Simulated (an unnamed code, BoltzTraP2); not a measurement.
# BeH2 (invented, CdI2 type): band edges, effective masses and transport, part 2 of 3

How do electrons and holes move in BeH2 (invented, CdI2 type)? Find the band edges, their curvature and the transport coefficients against doping.

unnamed code; DFT PBEsol, scalar-relativistic, plane waves, PAW.

So far, gap on the ground-state mesh (eV): step 2 (a first look on a coarse mesh) 3.77; step 3 (relaxing cell and atoms) 4.48; step 4 (relaxing cell and atoms, k-mesh 12×12×6, smearing width 0.02 eV) 3.82. The relaxed cell has a = 2.310, c = 4.107 Å (conventional setting).

### Step 6. Tight relaxation

The runs that follow take small differences, which need a base closer to rest than an ordinary relaxation gives.

The input, input.yaml:

```yaml
crystal:
  lattice:
    - [2.3102453253, 2.549e-07, 0.0]
    - [-1.1551228834, 2.0007310132, 0.0]
    - [0.0, 0.0, 4.1069393568]
  atoms:
    - { symbol: Be, position: [0.0, 0.0, 0.0] }
    - { symbol: H, position: [0.3333333333, 0.6666666667, 0.2148181064] }
    - { symbol: H, position: [0.6666666667, 0.3333333333, 0.7851818936] }
kpoints:
  mp_grid: { grid: [12, 12, 6] }
hamiltonian:
  xc: pbesol
scf:
  occupations: { method: fixed }
output:
  forces: true
  stress: true
  eigenvalues: true
relax:
  adjacent_minimum: "off"
  f_tol: 0.001
  max_steps: 60
  cell: { stress_tol: 0.01 }
```

Run with:

```
> dft run input.yaml --threads 2 --pin off --max-ram 5120MiB --backend cpu --events-out ev --progress --plain --runs-dir out
```

Numbers of over 12 decimals in the logs are rounded to 6 here.

What it wrote:

```text
[...]
Crystal: 3 atoms, lattice volume = 18.983 Å³
Basis set: ecut = 420 eV, 373 PW (Γ), exchange–correlation on 32×32×60 points (8 copies of the dense FFT grid, shifted against one another)
Bands: 6, of which v1, the nominal top of the filled ones, is band 2 counted from 1 (1 counted from 0)
Symmetry: 12 space group operations
[...]
k-points: 100 of 864
[...]
--- Relaxed structure (3 steps of the walk, 3 accepted, 1 SCFs on fresh bases) ---
[...]
cell:  # Å, volume = 18.9593 Å³
    - [2.310147, 2.5488924572871376e-7, -2.676307756326153e-19]
    - [-1.155074, 2.000646, 1.7842052466553763e-19]
    - [-4.757691215075877e-19, 0, 4.102165]
  atoms:
    - { symbol: Be, position: [0, 0, 0] }
    - { symbol: H, position: [0.333333, 0.666667, 0.215069] }
    - { symbol: H, position: [0.666667, 0.333333, 0.784931] }
[key lines of the parts left out:]
SCF converged after 5 iterations
Free energy (F): -121.559716 eV
Fermi energy:    1.130230 eV
P = ⅓ Tr σ = -0.0005 GPa (-0.005 kbar)
```

Wall time 1.9 s (2 threads of Arm Neoverse V2, shared host); peak memory 0.27 GiB.

Relaxation path:

| step | energy less that of the first step (eV) | largest force component (eV/Å) | pressure (GPa) | volume (Å³) |
| --- | --- | --- | --- | --- |
| 1 | 0.0000 | 0.0001 | -0.01 | 18.98 |
| 2 | 0.0000 | 0.0001 | -0.01 | 18.97 |
| 3 | 0.0000 | 0.0001 | 0.00 | 18.96 |
| 4* | 0.0000 | 0.0001 | 0.00 | 18.96 |

Relaxation steps marked * repeat the geometry before them on a plane-wave basis chosen anew for their cell, so energy and pressure can jump there.

The run keeps the 12 symmetry operations that it works with, so distortions that break them were not tested.

| conventional cell, symmetrised | before | after | change |
| --- | --- | --- | --- |
| a (Å) | 2.310 | 2.310 | -0.0 % |
| b (Å) | 2.310 | 2.310 | -0.0 % |
| c (Å) | 4.107 | 4.102 | -0.1 % |
| volume (Å³/atom) | 6.33 | 6.32 | -0.1 % |

Final coordinates:

```xyz
3
Lattice="2.3101 0.0000 0.0000 -1.1551 2.0006 0.0000 0.0000 0.0000 4.1022" Properties=species:S:1:pos:R:3 pbc="T T T"
Be    0.0000    0.0000    0.0000
H     0.0000    1.3338    0.8822
H     1.1551    0.6669    3.2199
```

This step gave:

- pressure: -5.33e-4 GPa
- volume per atom: 6.320 Å³
- gap on the ground-state mesh: 3.815 eV
- direct gap on the ground-state mesh: 4.193 eV

The cell shrank by 0.1 % in volume.

### Step 7. Bands over the whole zone

A mesh of 18×18×10 points at fixed density shows where the extrema lie and feeds the interpolation.

The input, input.yaml:

```yaml
crystal:
  lattice:
    - [2.3101472029, 2.549e-07, 0.0]
    - [-1.1550738222, 2.0006460368, 0.0]
    - [0.0, 0.0, 4.102165497]
  atoms:
    - { symbol: Be, position: [0.0, 0.0, 0.0] }
    - { symbol: H, position: [0.3333333333, 0.6666666667, 0.2150686024] }
    - { symbol: H, position: [0.6666666667, 0.3333333333, 0.7849313976] }
kpoints:
  mp_grid: { grid: [12, 12, 6] }
  band_path:
    path:
      - [[0.0, 0.0, 0.0], [0.5, 0.0, 0.0], [0.33333333, 0.33333333, 0.0], [0.0, 0.0, 0.0], [0.0, 0.0, 0.5], [0.5, 0.0, 0.5], [0.33333333, 0.33333333, 0.5], [0.0, 0.0, 0.5]]
      - [[0.5, 0.0, 0.5], [0.5, 0.0, 0.0]]
      - [[0.33333333, 0.33333333, 0.5], [0.33333333, 0.33333333, 0.0]]
    npoints: 8
hamiltonian:
  xc: pbesol
scf:
  occupations: { method: gaussian, width: 0.01 }
  n_extra_bands: 9
output:
  eigenvalues: true
  boltztrap: { nscf_kmesh: [18, 18, 10] }
checkpoint:
  read: start.run
  write: ck
  compress: false
  write_wavefunctions: false
  write_every: 100000
```

What it wrote:

```text
Warning: checkpoint.read: basis.xc_grid differs: saved 2, current 1 (points along each axis for each point of the dense box; where the key is left out runs that use forces, runs that use the stress, dielectric runs by a finite field, finite-displacement phonons, runs of phonons.displacement_patterns under a GGA or a meta-GGA, phonons by method: dfpt, dielectric runs by the response, runs on support functions, runs on [...]
[...]
Crystal: 3 atoms, lattice volume = 18.959 Å³
Basis set: ecut = 420 eV, 373 PW (Γ)
Bands: 11, of which v1, the nominal top of the filled ones, is band 2 counted from 1 (1 counted from 0)
Symmetry: 12 space group operations
[...]
k-points: 100 of 864
[...]
SCF iter   2: F=-121.559676 eV  HF=-121.559676 eV  |F-HF|=1.09e-11  |Δ(HF+E_count)|=  8.80e-10  Δρ=5.94e-7  dr2=2.31e-11  ethr=1.34e-11  ⟨swp⟩=3.0  Hψ=2875  notcnv=0
SCF 1 converged in 2 iterations: F = -121.559676 eV  dr2 = 2.31e-11
[...]
NSCF: frozen V_eff on 75 k-points
[...]
SCF converged after 2 iterations
Free energy (F): -121.559676 eV
[...]
Internal energy: -121.559676 eV  (E = F + TS)
E sigma→0 (E₀):  -121.559676 eV
Fermi energy:    3.037647 eV
[...]
--- Band table (eV; the first three rows and the last of 100) ---
  k-point 0: bands = [-8.6796, -2.9755, 5.6076, 19.2515, 19.2515, 21.8011, ... 5 higher]
  k-point 1: bands = [-8.5516, -3.4588, 6.5950, 19.2652, 19.2652, 20.5875, ... 5 higher]
  k-point 2: bands = [-8.2435, -4.3490, 9.0370, 16.5635, 19.2924, 19.2924, ... 5 higher]
  k-point 99: bands = [-0.6772, -0.6772, 8.3809, 8.4452, 8.4452, 8.8584, ... 5 higher]
```

Wall time 1.5 s (2 threads); peak memory 0.25 GiB; 2.7 s of CPU time.

The electronic bands at the labelled points (eV, zero at the Fermi level of the run; v1 is the highest filled band, c1 the lowest empty one):

| point | v2 | v1 | c1 | c2 | c3 | c4 |
| --- | --- | --- | --- | --- | --- | --- |
| Γ | -11.72 | -6.01 | 2.57 | 16.21 | 16.21 | 18.76 |
| halfway | -9.99 | -4.03 | 4.13 | 7.96 | 12.64 | 13.58 |
| M | -6.57 | -2.34 | 4.04 | 4.49 | 9.60 | 10.65 |
| halfway | -5.88 | -2.48 | 4.77 | 4.95 | 7.29 | 9.98 |
| K | -3.90 | -3.90 | 4.72 | 6.84 | 7.18 | 7.18 |
| halfway | -9.42 | -3.42 | 4.73 | 6.81 | 10.09 | 14.80 |
| Γ | -11.72 | -6.01 | 2.57 | 16.21 | 16.21 | 18.76 |
| halfway | -11.45 | -6.95 | 4.65 | 15.56 | 16.24 | 16.24 |
| A | -11.09 | -7.83 | 8.55 | 10.42 | 16.27 | 16.27 |
| halfway | -9.45 | -5.72 | 7.18 | 10.72 | 11.84 | 12.75 |
| L | -6.31 | -2.29 | 2.38 | 3.33 | 10.77 | 14.18 |
| halfway | -5.62 | -2.40 | 3.13 | 3.83 | 7.72 | 11.05 |
| H | -3.71 | -3.71 | 5.34 | 5.41 | 5.41 | 5.82 |
| halfway | -8.90 | -5.05 | 6.60 | 9.21 | 11.59 | 11.60 |
| A | -11.09 | -7.83 | 8.55 | 10.42 | 16.27 | 16.27 |
| jump to L | -6.31 | -2.29 | 2.38 | 3.33 | 10.77 | 14.18 |
| halfway | -6.45 | -2.31 | 2.98 | 3.96 | 10.71 | 11.60 |
| M | -6.57 | -2.34 | 4.04 | 4.49 | 9.60 | 10.65 |
| jump to H | -3.71 | -3.71 | 5.34 | 5.41 | 5.41 | 5.82 |
| halfway | -3.81 | -3.81 | 4.93 | 6.16 | 6.16 | 6.43 |
| K | -3.90 | -3.90 | 4.72 | 6.84 | 7.18 | 7.18 |

The electronic bands as a text plot (rows in eV, shown from -9.9 to 5.8 only):

```
    5.5 |           +   ++       +             +             +
    4.8 |        +++++++ ++             + +                   +++
    4.2 |    ++  ++                           +    +       ++
    3.5 |   +           +  +    +          +++  ++       +++
    2.9 |+++   ++           ++++         +  ++    +       +
    2.2 |                                 ++             +
    1.6 |
    0.9 |
    0.3 |
   -0.4 |
   -1.1 |
   -1.7 |               *
   -2.4 |      *****  ** *                ****  ***      ****
   -3.0 |     *     *                         *
   -3.7 |            *    *              *     *   *         ****
   -4.3 |    *             *            *
   -5.0 |   *       * **                      * **  *
   -5.6 | **       *        ***        *     *
   -6.3 |*       **            **     *    **     *  *   ****
   -7.0 |       *       *        *        *           *
   -7.6 |                         ****   *         *   **
   -8.3 |      *         *              *
   -8.9 |     *                                     *
   -9.6 |                 *            *             *
         Γ       M   K         Γ   A       L   H        A|L M|H K
```

On this path the gap is indirect, 4.00 eV, with the valence top between K and Γ and the conduction bottom between A and L. The least direct gap is 4.62 eV.

### Step 8. Search between mesh points

An extremum need not lie on a mesh point. Small steps around each candidate give slope and curvature, and a Newton step moves towards the true extremum.

input.yaml, the sections that differ from step 7:

```yaml
kpoints:
  mp_grid: { grid: [12, 12, 6] }
output:
  eigenvalues: true
  eigenstates:
    kpoints:
      - [0.0, 0.444444444, -0.4]
      - [0.028157655, 0.430365614, -0.4]
      - [3.0e-09, 0.468829687, -0.4]
      - [0.0, 0.444444444, -0.35]
      - [0.019910471, 0.451732179, -0.4]
      - [0.019910466, 0.417246238, -0.4]
      - [0.019910469, 0.434489208, -0.364644661]
      - [0.019910469, 0.434489208, -0.435355339]
      [... 49 more points cut here ...]
# crystal, hamiltonian, scf, checkpoint: as in step 7
```

What it wrote:

```text
[...]
Crystal: 3 atoms, lattice volume = 18.959 Å³
Basis set: ecut = 420 eV, 373 PW (Γ)
Bands: 11, of which v1, the nominal top of the filled ones, is band 2 counted from 1 (1 counted from 0)
Symmetry: 12 space group operations
[...]
k-points: 100 of 864
[...]
SCF iter   2: F=-121.559676 eV  HF=-121.559676 eV  |F-HF|=1.09e-11  |Δ(HF+E_count)|=  8.80e-10  Δρ=5.94e-7  dr2=2.31e-11  ethr=1.34e-11  ⟨swp⟩=3.0  Hψ=2875  notcnv=0
SCF 1 converged in 2 iterations: F = -121.559676 eV  dr2 = 2.31e-11
[...]
SCF converged after 2 iterations
Free energy (F): -121.559676 eV
[...]
Internal energy: -121.559676 eV  (E = F + TS)
E sigma→0 (E₀):  -121.559676 eV
Fermi energy:    3.037647 eV
[...]
--- Band table (eV; the first three rows and the last of 100) ---
  k-point 0: bands = [-8.6796, -2.9755, 5.6076, 19.2515, 19.2515, 21.8011, ... 5 higher]
  k-point 1: bands = [-8.5516, -3.4588, 6.5950, 19.2652, 19.2652, 20.5875, ... 5 higher]
  k-point 2: bands = [-8.2435, -4.3490, 9.0370, 16.5635, 19.2924, 19.2924, ... 5 higher]
  k-point 99: bands = [-0.6772, -0.6772, 8.3809, 8.4452, 8.4452, 8.8584, ... 5 higher]
```

The job ended after 0.72 s (2 threads; peak memory 0.25 GiB).

### Step 9. Search between mesh points

input.yaml, the sections that differ from step 8:

```yaml
output:
  eigenvalues: true
  eigenstates:
    kpoints:
      - [0.0, 0.436571177, -0.340196156]
      - [0.009385885, 0.431878234, -0.340196156]
      - [1.0e-09, 0.444699591, -0.340196156]
      - [0.0, 0.436571177, -0.323529489]
      - [0.006636824, 0.439000422, -0.340196156]
      - [0.006636822, 0.427505108, -0.340196156]
      - [0.006636823, 0.433252765, -0.328411043]
      - [0.006636823, 0.433252765, -0.351981269]
      [... 49 more points cut here ...]
# crystal, kpoints, hamiltonian, scf, checkpoint: as in step 8
```

What it wrote:

```text
[...]
Crystal: 3 atoms, lattice volume = 18.959 Å³
Basis set: ecut = 420 eV, 373 PW (Γ)
Bands: 11, of which v1, the nominal top of the filled ones, is band 2 counted from 1 (1 counted from 0)
Symmetry: 12 space group operations
[...]
k-points: 100 of 864
[...]
SCF iter   2: F=-121.559676 eV  HF=-121.559676 eV  |F-HF|=1.09e-11  |Δ(HF+E_count)|=  8.80e-10  Δρ=5.94e-7  dr2=2.31e-11  ethr=1.34e-11  ⟨swp⟩=3.0  Hψ=2875  notcnv=0
SCF 1 converged in 2 iterations: F = -121.559676 eV  dr2 = 2.31e-11
[...]
SCF converged after 2 iterations
Free energy (F): -121.559676 eV
[...]
Internal energy: -121.559676 eV  (E = F + TS)
E sigma→0 (E₀):  -121.559676 eV
Fermi energy:    3.037647 eV
[...]
--- Band table (eV; the first three rows and the last of 100) ---
  k-point 0: bands = [-8.6796, -2.9755, 5.6076, 19.2515, 19.2515, 21.8011, ... 5 higher]
  k-point 1: bands = [-8.5516, -3.4588, 6.5950, 19.2652, 19.2652, 20.5875, ... 5 higher]
  k-point 2: bands = [-8.2435, -4.3490, 9.0370, 16.5635, 19.2924, 19.2924, ... 5 higher]
  k-point 99: bands = [-0.6772, -0.6772, 8.3809, 8.4452, 8.4452, 8.8584, ... 5 higher]
```

The job ended after 0.73 s (2 threads; peak memory 0.25 GiB).

### Step 10. Effective masses

The curvature is taken from levels at small steps around each extremum, in 13 directions and at two step lengths.

input.yaml, the sections that differ from step 9:

```yaml
output:
  eigenvalues: true
  eigenstates:
    kpoints:
      - [0.0, 0.436096359, -0.339033413]
      - [0.002941371, 0.434625673, -0.339033413]
      - [0.0, 0.43864366, -0.339033413]
      - [0.0, 0.436096359, -0.333810374]
      - [0.002079863, 0.436857641, -0.339033413]
      - [0.002079863, 0.433255213, -0.339033413]
      - [0.002079863, 0.435056427, -0.335340167]
      - [0.002079863, 0.435056427, -0.34272666]
      [... 204 more points cut here ...]
# crystal, kpoints, hamiltonian, scf, checkpoint: as in step 9
```

What it wrote:

```text
[...]
Crystal: 3 atoms, lattice volume = 18.959 Å³
Basis set: ecut = 420 eV, 373 PW (Γ)
Bands: 11, of which v1, the nominal top of the filled ones, is band 2 counted from 1 (1 counted from 0)
Symmetry: 12 space group operations
[...]
k-points: 100 of 864
[...]
SCF iter   2: F=-121.559676 eV  HF=-121.559676 eV  |F-HF|=1.09e-11  |Δ(HF+E_count)|=  8.80e-10  Δρ=5.94e-7  dr2=2.31e-11  ethr=1.34e-11  ⟨swp⟩=3.0  Hψ=2875  notcnv=0
SCF 1 converged in 2 iterations: F = -121.559676 eV  dr2 = 2.31e-11
[...]
SCF converged after 2 iterations
Free energy (F): -121.559676 eV
[...]
Internal energy: -121.559676 eV  (E = F + TS)
E sigma→0 (E₀):  -121.559676 eV
Fermi energy:    3.037647 eV
[...]
--- Band table (eV; the first three rows and the last of 100) ---
  k-point 0: bands = [-8.6796, -2.9755, 5.6076, 19.2515, 19.2515, 21.8011, ... 5 higher]
  k-point 1: bands = [-8.5516, -3.4588, 6.5950, 19.2652, 19.2652, 20.5875, ... 5 higher]
  k-point 2: bands = [-8.2435, -4.3490, 9.0370, 16.5635, 19.2924, 19.2924, ... 5 higher]
  k-point 99: bands = [-0.6772, -0.6772, 8.3809, 8.4452, 8.4452, 8.8584, ... 5 higher]
```

Wall time 1.1 s (2 threads); peak memory 0.25 GiB; 2.1 s of CPU time.

Numbers from this step:

```yaml
gap: 3.712 eV
least_direct_gap_at_the_extrema: 4.085 eV
```

Principal masses from central differences at 0.008 and 0.03 1/Å; none where several bands meet, where no mass tensor could be fitted or where the gap at the point is too small for a parabola; further search points (duplicates, points on the flank of a listed extremum, points without a mass tensor) are left out. Band extrema:

| band | point | k1 | k2 | k3 | valleys in the zone | degeneracy | E - E_VBM (eV) | direct gap there (eV) | m1 (m_e) | m2 (m_e) | m3 (m_e) | DOS mass of one valley (m_e) | conductivity mass (m_e) | non-parabolicity (1/eV) |
| --- | --- | --- | --- | --- | --- | --- | --- | --- | --- | --- | --- | --- | --- | --- |
| conduction | (0,0.44,-0.34) | 0 | 0.4361 | -0.339 | 6 | 1 | 3.712 | 4.085 | 0.149 | 0.896 | 1.39 | 0.571 | 0.352 | - |
| conduction | Γ | 0 | 0 | 0 | 1 | 1 | 4.46 | 8.583 | 0.235 | 1.31 | 1.32 | 0.741 | 0.52 | - |
| valence | Γ-K 0.73 | 0.2433 | 0.244 | -7.00e-4 | 6 | 1 | 0 | 5.717 | 0.275 | 1.06 | 6.11 | 1.21 | 0.632 | - |

Cartesian directions of the cell. Directional masses, by row:

| band | point | branch from the edge | offset from the edge (eV) | m along 100 (m_e) | m along 010 (m_e) | m along 001 (m_e) | m along 110 (m_e) | m along 101 (m_e) | m along 011 (m_e) | m along 111 (m_e) |
| --- | --- | --- | --- | --- | --- | --- | --- | --- | --- | --- |
| conduction | (0,0.44,-0.34) | 1 | 0 | 1.4 | 0.155 | 0.69 | 0.28 | 0.92 | 0.195 | 0.273 |
| conduction | Γ | 1 | 0 | 1.31 | 1.32 | 0.235 | 1.31 | 0.399 | 0.399 | 0.52 |
| valence | Γ-K 0.73 | 1 | 0 | 0.881 | 0.356 | 1.24 | 0.293 | 1.4 | 0.511 | 0.403 |

The refined gap is 3.712 eV, 103 meV under the value on the ground-state mesh, which misses an extremum.

(Part 2 of 3 ends here.)

[Launcher and loader lines and one remark on files are left out of these logs.]

[Logs are printed without paths, hosts, clocks, repeated set-up lines and the standing remarks that a program may print on its own settings, such as how far it seeks lower states.]

[Hosts, paths, dates, database ids (printed as entryN), source tags and the programs' standing remarks are cut or masked in the printed files.]
